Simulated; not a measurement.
**NaMgF3 (001), MgF2 faces on Al(100): work function and capacitance**

Aim: how a film of NaMgF3 (001), MgF2 faces changes the work function of Al(100), and how thick it looks to a field.

Method: plane-wave DFT, PBE-D3(BJ), built-in PAW, in the first sound run; inputs show where later runs differ.

### Step 1. Set-up

The cell holds 8 atoms: 8 Al. Cell: a = 3.880 Å, b = 3.880 Å, c = 24.287 Å, α = 90.0°, β = 90.0°, γ = 90.0°. Vacuum lies along c.

### Step 2. The bare metal

The metal alone, strained to the film's lattice, gives the work function from which the change is counted. The dipole correction removes the false field that a one-sided slab makes across the periodic vacuum, so each face gets a flat vacuum level of its own.

Contents of input.yaml:

```yaml
crystal:
  lattice:
    - [3.88, 0.0, 0.0]
    - [0.0, 3.88, 0.0]
    - [0.0, 0.0, 24.2870211357]
  atoms:
    - { symbol: Al, position: [0.0, 0.5, 0.3705682945] }
    - { symbol: Al, position: [0.5, 0.0, 0.3705682945] }
    - { symbol: Al, position: [0.0, 0.0, 0.4568560982] }
    - { symbol: Al, position: [0.5, 0.5, 0.4568560982] }
    - { symbol: Al, position: [0.0, 0.5, 0.5431439018] }
    - { symbol: Al, position: [0.5, 0.0, 0.5431439018] }
    - { symbol: Al, position: [0.0, 0.0, 0.6294317055] }
    - { symbol: Al, position: [0.5, 0.5, 0.6294317055] }
kpoints:
  mp_grid: { grid: [10, 10, 1] }
hamiltonian:
  xc: pbe
  dispersion: d3bj
scf:
  occupations: { method: fermi_dirac, width: 0.1 }
  convergence: { dr2_threshold: 1.0e-09 }
efield:
  axis: 3
  dipole_correction: true
  ramp_position: 0.97
  ramp_width: 0.06
relax:
  f_tol: 0.01
  max_steps: 90
  constraints: [{ sites: [0, 1, 2, 3] }]
output:
  write_potential: true
  write_density: true
  volumetric_format: npy
```

On the command line:

```bash
> dft run input.yaml --threads 4 --pin off --max-ram 12288MiB --backend cpu --events-out ev --progress --plain --runs-dir out
```

Numbers of over 12 decimals in the logs are rounded to 6 here.

Output:

```text
Engine: dft, aarch64-unknown-linux-gnu
Pseudopotentials: kind: paw
Pseudopotential: Al, paw, valence charge 3, recommended cutoff 420 eV (normal), Al.paw
Functional definition: PBE
  parameter kappa = 0.804
  parameter beta = 0.066725
  exchange = pbe_x(kappa = kappa, mu = beta*pi^2/3)
  correlation = pbe_c(beta = beta)
Crystal: 8 atoms, lattice volume = 365.627 Å³
Basis set: ecut = 420 eV, 7209 PW (Γ), exchange–correlation on 54×54×360 points (8 copies of the dense FFT grid, shifted against one another)
Bands: 20, of which v1, the nominal top of the filled ones, is band 12 counted from 1 (11 counted from 0)
Symmetry: 16 space group operations
k-points: 21 of 100
Non-local potential: Al, projectors of the file, l = 0: 2, l = 1: 2, l = 2: 1
PAW form: soft (Blöchl's): semilocal exchange-correlation on the pseudo side does not see the compensation charge
PAW one-centre angular grid: Al, 110 points (default); XC on 64 Gauss nodes
Initial density: superposition of atomic densities (neutral atoms: chi_scale 0, normalization atom), corrected by the library's trained network
Initial wavefunctions: pseudopotential atomic-orbital guess
Functional: x = pbe(κ = 0.804, μ = 0.219515), c = pbe(β = 0.066725)
SCF iter   1: F=—  HF=-4300.272947 eV  |F-HF|=—  |Δ(HF+E_count)|=         —  Δρ=8.91e-4  dr2=1.72e-2  ethr=1.77e-3  p=-0.000 e·Å  D=-7.93e-15 V/Å  ΔV_dip=0.00 eV  dr2_dipole=8.30e-8  V_vac-E_F(+/−)=4.19/4.19 eV  ⟨swp⟩=9.2  Hψ=3042  notcnv=0
efield: sawtooth ramp at fractional position 0.9700 (set: `efield.ramp_position`, or a place that a band, a saddle search or an elastic batch's reference lends), width 0.0600; the density the first Hamiltonian is built on has a dipole p = -0.000 e·Å; the dipole correction subtracts the counter field D = -7.93e-15 V/Å, which shifts the + side's vacuum level by +0.00 eV against the − side's; the planar-averaged density in the ramp window peaks in size at 4.2e-6 e/Å³
preconditioner: auto → LDOS  [metal: Δε(μ)=0.050 eV  Ē_g=6.314 eV  σ=0.100 eV  W_gap=0.12  n_scr=32 (ndim 8)  ℏωp=9.5 eV  f_vac=0.535  D(μ)=3.75/eV (n_scr^D=10)  β→1.0]
SCF iter   2: F=—  HF=-4300.273383 eV  |F-HF|=—  |Δ(HF+E_count)|=   4.37e-4  Δρ=2.65e-4  dr2=4.45e-4  ethr=7.17e-5  p=0.000 e·Å  D=8.27e-7 V/Å  ΔV_dip=-0.00 eV  dr2_dipole=2.69e-8  V_vac-E_F(+/−)=4.22/4.22 eV  ⟨swp⟩=2.5  Hψ=761  notcnv=0
SCF iter   3: F=—  HF=-4300.273525 eV  |F-HF|=—  |Δ(HF+E_count)|=   1.42e-4  Δρ=9.09e-5  dr2=1.42e-4  ethr=1.85e-6  p=-0.000 e·Å  D=-1.53e-6 V/Å  ΔV_dip=0.00 eV  dr2_dipole=4.26e-10  V_vac-E_F(+/−)=4.23/4.23 eV  ⟨swp⟩=2.2  Hψ=737  notcnv=0
SCF iter   4: F=—  HF=-4300.273517 eV  |F-HF|=—  |Δ(HF+E_count)|=   8.53e-6  Δρ=2.67e-5  dr2=1.50e-5  ethr=5.90e-7  p=-0.000 e·Å  D=-1.52e-6 V/Å  ΔV_dip=0.00 eV  dr2_dipole=2.90e-10  V_vac-E_F(+/−)=4.22/4.22 eV  ⟨swp⟩=2.5  Hψ=676  notcnv=0
SCF iter   5: F=—  HF=-4300.273542 eV  |F-HF|=—  |Δ(HF+E_count)|=   2.51e-5  Δρ=5.92e-6  dr2=3.82e-7  ethr=6.24e-8  p=0.000 e·Å  D=1.83e-8 V/Å  ΔV_dip=-0.00 eV  dr2_dipole=6.74e-11  V_vac-E_F(+/−)=4.22/4.22 eV  ⟨swp⟩=2.0  Hψ=503  notcnv=0
SCF iter   6: F=—  HF=-4300.273517 eV  |F-HF|=—  |Δ(HF+E_count)|=   2.47e-5  Δρ=8.78e-7  dr2=4.48e-9  ethr=1.59e-9  p=-0.000 e·Å  D=-7.72e-8 V/Å  ΔV_dip=0.00 eV  dr2_dipole=3.18e-13  V_vac-E_F(+/−)=4.22/4.22 eV  ⟨swp⟩=3.0  Hψ=806  notcnv=0
SCF iter   7: F=-4300.273517 eV  HF=-4300.273517 eV  |F-HF|=3.00e-10  |Δ(HF+E_count)|=   1.75e-8  Δρ=1.35e-7  dr2=2.65e-10  ethr=4.17e-12  p=0.000 e·Å  D=7.00e-8 V/Å  ΔV_dip=-0.00 eV  dr2_dipole=3.19e-14  V_vac-E_F(+/−)=4.22/4.22 eV  ⟨swp⟩=9.6  Hψ=2632  notcnv=0
SCF 1 converged in 7 iterations: F = -4300.273517 eV  dr2 = 2.65e-10
  greatest PAW one-centre occupation: 0.477 electrons in one spin orbital (limit 2), on the Al atom at site 1 (counted from 0), in its partial waves of l = 0
relax step   1: F+E_penalty+E_count = -4300.27351725 eV  Δ(F+E_penalty+E_count) = +0.000e0 eV  max|allowed force component| = 3.266e-2 eV/Å  Δτ_max = 0.0000 Å  (7 SCF iters, accepted)
Initial density: handed on by an earlier stage of this run
Initial wavefunctions: those handed on with the density
iter 1 solved again at ethr=5.95e-5 eV; its pass at ethr=3.10e-3 eV (dr2=1.43e-2 eV) is discarded
SCF iter   1: F=—  HF=-4300.276197 eV  |F-HF|=—  |Δ(HF+E_count)|=         —  Δρ=5.92e-4  dr2=1.43e-2  ethr=5.95e-5  p=0.000 e·Å  D=6.47e-8 V/Å  ΔV_dip=-0.00 eV  dr2_dipole=9.41e-4  V_vac-E_F(+/−)=4.23/4.23 eV  ⟨swp⟩=2.2  Hψ=1684  notcnv=0
efield: sawtooth ramp at fractional position 0.9700 (set: `efield.ramp_position`, or a place that a band, a saddle search or an elastic batch's reference lends), width 0.0600; the density the first Hamiltonian is built on has a dipole p = 0.000 e·Å; the dipole correction subtracts the counter field D = 6.47e-8 V/Å, which shifts the + side's vacuum level by -0.00 eV against the − side's; the planar-averaged density in the ramp window peaks in size at 1.7e-7 e/Å³
preconditioner: auto → LDOS  [metal: Δε(μ)=0.031 eV  Ē_g=6.322 eV  σ=0.100 eV  W_gap=0.08  n_scr=32 (ndim 8)  ℏωp=9.5 eV  f_vac=0.537  D(μ)=3.70/eV (n_scr^D=10)  β→1.0]
SCF iter   2: F=—  HF=-4300.274785 eV  |F-HF|=—  |Δ(HF+E_count)|=   1.41e-3  Δρ=1.61e-4  dr2=4.70e-4  ethr=5.95e-5  p=0.000 e·Å  D=1.43e-4 V/Å  ΔV_dip=-0.00 eV  dr2_dipole=1.01e-4  V_vac-E_F(+/−)=4.22/4.23 eV  ⟨swp⟩=1.4  Hψ=445  notcnv=0
SCF iter   3: F=—  HF=-4300.274850 eV  |F-HF|=—  |Δ(HF+E_count)|=   6.56e-5  Δρ=4.56e-5  dr2=2.27e-5  ethr=1.96e-6  p=-0.000 e·Å  D=-1.34e-4 V/Å  ΔV_dip=0.00 eV  dr2_dipole=1.04e-6  V_vac-E_F(+/−)=4.23/4.23 eV  ⟨swp⟩=2.5  Hψ=655  notcnv=0
SCF iter   4: F=—  HF=-4300.274861 eV  |F-HF|=—  |Δ(HF+E_count)|=   1.05e-5  Δρ=9.60e-6  dr2=2.17e-6  ethr=9.45e-8  p=-0.000 e·Å  D=-9.13e-5 V/Å  ΔV_dip=0.00 eV  dr2_dipole=8.91e-9  V_vac-E_F(+/−)=4.23/4.23 eV  ⟨swp⟩=2.5  Hψ=679  notcnv=0
SCF iter   5: F=—  HF=-4300.274834 eV  |F-HF|=—  |Δ(HF+E_count)|=   2.70e-5  Δρ=2.79e-6  dr2=6.74e-8  ethr=9.04e-9  p=-0.000 e·Å  D=-1.51e-4 V/Å  ΔV_dip=0.00 eV  dr2_dipole=2.42e-9  V_vac-E_F(+/−)=4.23/4.23 eV  ⟨swp⟩=2.3  Hψ=630  notcnv=0
SCF iter   6: F=—  HF=-4300.274834 eV  |F-HF|=—  |Δ(HF+E_count)|=   9.03e-8  Δρ=6.86e-7  dr2=8.41e-9  ethr=2.81e-10  p=-0.000 e·Å  D=-1.58e-4 V/Å  ΔV_dip=0.00 eV  dr2_dipole=6.72e-10  V_vac-E_F(+/−)=4.23/4.23 eV  ⟨swp⟩=2.3  Hψ=712  notcnv=0
SCF iter   7: F=-4300.274834 eV  HF=-4300.274834 eV  |F-HF|=7.93e-10  |Δ(HF+E_count)|=   8.35e-9  Δρ=9.20e-8  dr2=8.40e-11  ethr=4.17e-12  p=-0.000 e·Å  D=-1.59e-4 V/Å  ΔV_dip=0.00 eV  dr2_dipole=2.24e-11  V_vac-E_F(+/−)=4.23/4.23 eV  ⟨swp⟩=7.0  Hψ=2643  notcnv=0
SCF 2 converged in 7 iterations: F = -4300.274834 eV  dr2 = 8.40e-11
relax step   2: F+E_penalty+E_count = -4300.27483372 eV  Δ(F+E_penalty+E_count) = -1.316e-3 eV  max|allowed force component| = 4.336e-3 eV/Å  Δτ_max = 0.0327 Å  (7 SCF iters, accepted)
NSCF: frozen V_eff on 21 k-points
the band table was solved once a step of the walk had ended and its energy, with any forces and stress, was formed, with the checks that follow a solve (2974 applications of the Hamiltonian). They found nothing against the state; the energy, forces and stress were not computed again (output.eigenvalues in the input reference)
SCF converged after 7 iterations
Free energy (F): -4300.274834 eV
Harris-Foulkes:  -4300.274834 eV  (|F-HF|=7.93e-10)
Internal energy: -4300.153739 eV  (E = F + TS)
E sigma→0 (E₀):  -4300.214286 eV
Entropy (-TS):   -0.121095 eV (-15.137 meV/atom)
Fermi energy:    0.161236 eV
Dipole field:    D = -0.000163 V/Å  (p = -0.000330 e·Å, saw-weighted, corrected)
Work function:   Φ+ = 4.2319 eV   Φ− = 4.2279 eV
Levels:          The Fermi level and band energies are counted from a zero that moves with the ramp; work functions are not
--- Per-component energies (eV) ---
  E_band       = -96.148809
  E_kinetic    = 178.878657
  E_local      = -5965.480121  (includes V_loc(G=0)·N_el)
  E_nonlocal   = 85.085998
  E_hartree    = 2931.490995
  E_xc         = -315.139755
  E_vxc        = -227.830732  (∫ρ·V_xc dr)
  E_paw        = -3739.216715  (= ΣΔE_a)
  E_vpaw       = -29.784618  (= ΣTr[D̂ρ^β])
  E_aug_tail   = -0.000017  (compensation charges beyond the density's cutoff)
  E_efield     = 0.000000  (sawtooth field / dipole correction)
  E_vefield    = -0.000055  (∫n·V_field dr)
  E_ewald      = 2526.282643
  E_disp       = -2.055424  (pairwise vdW)
  E_smearing   = -0.121095  (= −TS)
  E_closure    = -0.000000  (closes the sum)
  Σ components = -4300.274834   (vs F -4300.274834, Δ=0.00e0)
--- Forces (eV/Å), atoms counted from 1 ---
  atom   1  Al    -0.00000000     0.00000000     0.02148614
  atom   2  Al    -0.00000000     0.00000000     0.02148614
  atom   3  Al    -0.00000000     0.00000000    -0.02956142
  atom   4  Al    -0.00000000     0.00000000    -0.02956142
  atom   5  Al     0.00000000    -0.00000000     0.00374032
  atom   6  Al     0.00000000     0.00000000     0.00374032
  atom   7  Al     0.00000000     0.00000000     0.00433621
  atom   8  Al     0.00000000    -0.00000000     0.00433621
  max |Σ_I F_I| component: 2.50e-6 eV/Å
--- Band table (eV; the first three rows and the last of 21) ---
  k-point 0: bands = [... 8 lower, -0.8176, -0.4857, -0.4768, 0.9000, 0.9103, 1.0390, 1.0514, 1.0514, ... 4 higher]
  k-point 1: bands = [... 8 lower, -0.7287, -0.3590, -0.0238, 0.7406, 1.1292, 1.1400, 1.1633, 2.0789, ... 4 higher]
  k-point 2: bands = [... 8 lower, -1.4703, -0.4623, -0.1134, 1.2948, 1.3172, 1.3957, 1.4057, 2.8828, ... 4 higher]
  k-point 20: bands = [... 8 lower, -2.7272, -2.7272, -2.7244, -2.7244, 0.0032, 0.0032, 0.0058, 0.0058, ... 4 higher]
--- Relaxed structure (2 steps of the walk, 2 accepted, 0 SCFs on fresh bases) ---
  F+E_penalty+E_count = -4300.27483372 eV   max|allowed force component| = 4.336e-3 eV/Å
  atoms:
    - { symbol: Al, position: [0.0, 0.5, 0.3705682945] }
    - { symbol: Al, position: [0.5, 0.0, 0.3705682945] }
    - { symbol: Al, position: [0.0, 0.0, 0.456856] }
    - { symbol: Al, position: [0.5, 0.5, 0.456856] }
    - { symbol: Al, position: [0, 0.5, 0.542182] }
    - { symbol: Al, position: [0.5, 0, 0.542182] }
    - { symbol: Al, position: [0, 0, 0.628087] }
    - { symbol: Al, position: [0.5, 0.5, 0.628087] }
```

The job ended after 7.5 s (4 threads of Arm Neoverse V1, shared host; peak memory 0.61 GiB).

Relaxation path:

| step | energy less that of the first step (eV) | largest force component (eV/Å) |
| --- | --- | --- |
| 1 | 0.0000 | 0.0327 |
| 2 | -0.0013 | 0.0043 |

The run keeps the 16 symmetry operations that it works with, so distortions that break them were not tested.

The atoms that moved most (Å):

| atom | dx | dy | dz | length |
| --- | --- | --- | --- | --- |
| Al7 | 0.000 | 0.000 | -0.033 | 0.033 |
| Al8 | 0.000 | 0.000 | -0.033 | 0.033 |
| Al5 | 0.000 | 0.000 | -0.023 | 0.023 |
| Al6 | 0.000 | 0.000 | -0.023 | 0.023 |

Numbers from this step:

| Quantity | Value |
| --- | --- |
| energy at zero smearing | -4300.2143 eV |
| work function, upper face | 4.232 eV |
| dipole along the normal | -3.30e-4 e·Å |

Running mean over 2.096 and then 3.88 Å of the planar mean; the ramp of the sawtooth is left out. Table of electron's electrostatic potential energy less the Fermi level by z:

| z (Å) | electron's electrostatic potential energy less the Fermi level (eV) |
| --- | --- |
| 3.0 | 4.23 |
| 3.5 | 4.23 |
| 4.0 | 4.22 |
| 4.5 | 4.21 |
| 5.0 | 4.15 |
| 5.5 | 3.97 |
| 6.0 | 3.52 |
| 6.5 | 2.74 |
| 7.0 | 1.71 |
| 7.5 | 0.564 |
| 8.0 | -0.598 |
| 8.5 | -1.75 |
| 9.0 | -2.85 |
| 9.5 | -3.80 |
| 10.0 | -4.46 |
| 10.5 | -4.81 |
| 11.0 | -4.92 |
| 11.5 | -4.95 |
| 12.0 | -4.96 |
| 12.5 | -4.96 |
| 13.0 | -4.95 |
| 13.5 | -4.90 |
| 14.0 | -4.69 |
| 14.5 | -4.19 |
| 15.0 | -3.38 |
| 15.5 | -2.34 |
| 16.0 | -1.20 |
| 16.5 | -0.0305 |
| 17.0 | 1.13 |
| 17.5 | 2.24 |
| 18.0 | 3.16 |
| 18.5 | 3.78 |
| 19.0 | 4.09 |
| 19.5 | 4.19 |
| 20.0 | 4.22 |
| 20.5 | 4.23 |
| 21.0 | 4.23 |

The relaxation took 2 steps and lowered the energy by 0.0013 eV; the largest force on the free atoms ends at 0.0043 eV/Å.

The work function of the upper face is 4.23 eV.

(Continued in part 2 of 5.)

[Logs are printed without paths, hosts, clocks, repeated set-up lines and the standing remarks that a program may print on its own settings, such as how far it seeks lower states.]

[Hosts, paths, dates, database ids (printed as entryN), source tags and the programs' standing remarks are cut or masked in the printed files.]

[Maps of the electrostatic potential energy from the program leave out the sawtooth potential of an applied field or a dipole correction, so their vacuum need not be flat; planar profiles and work functions include it.]
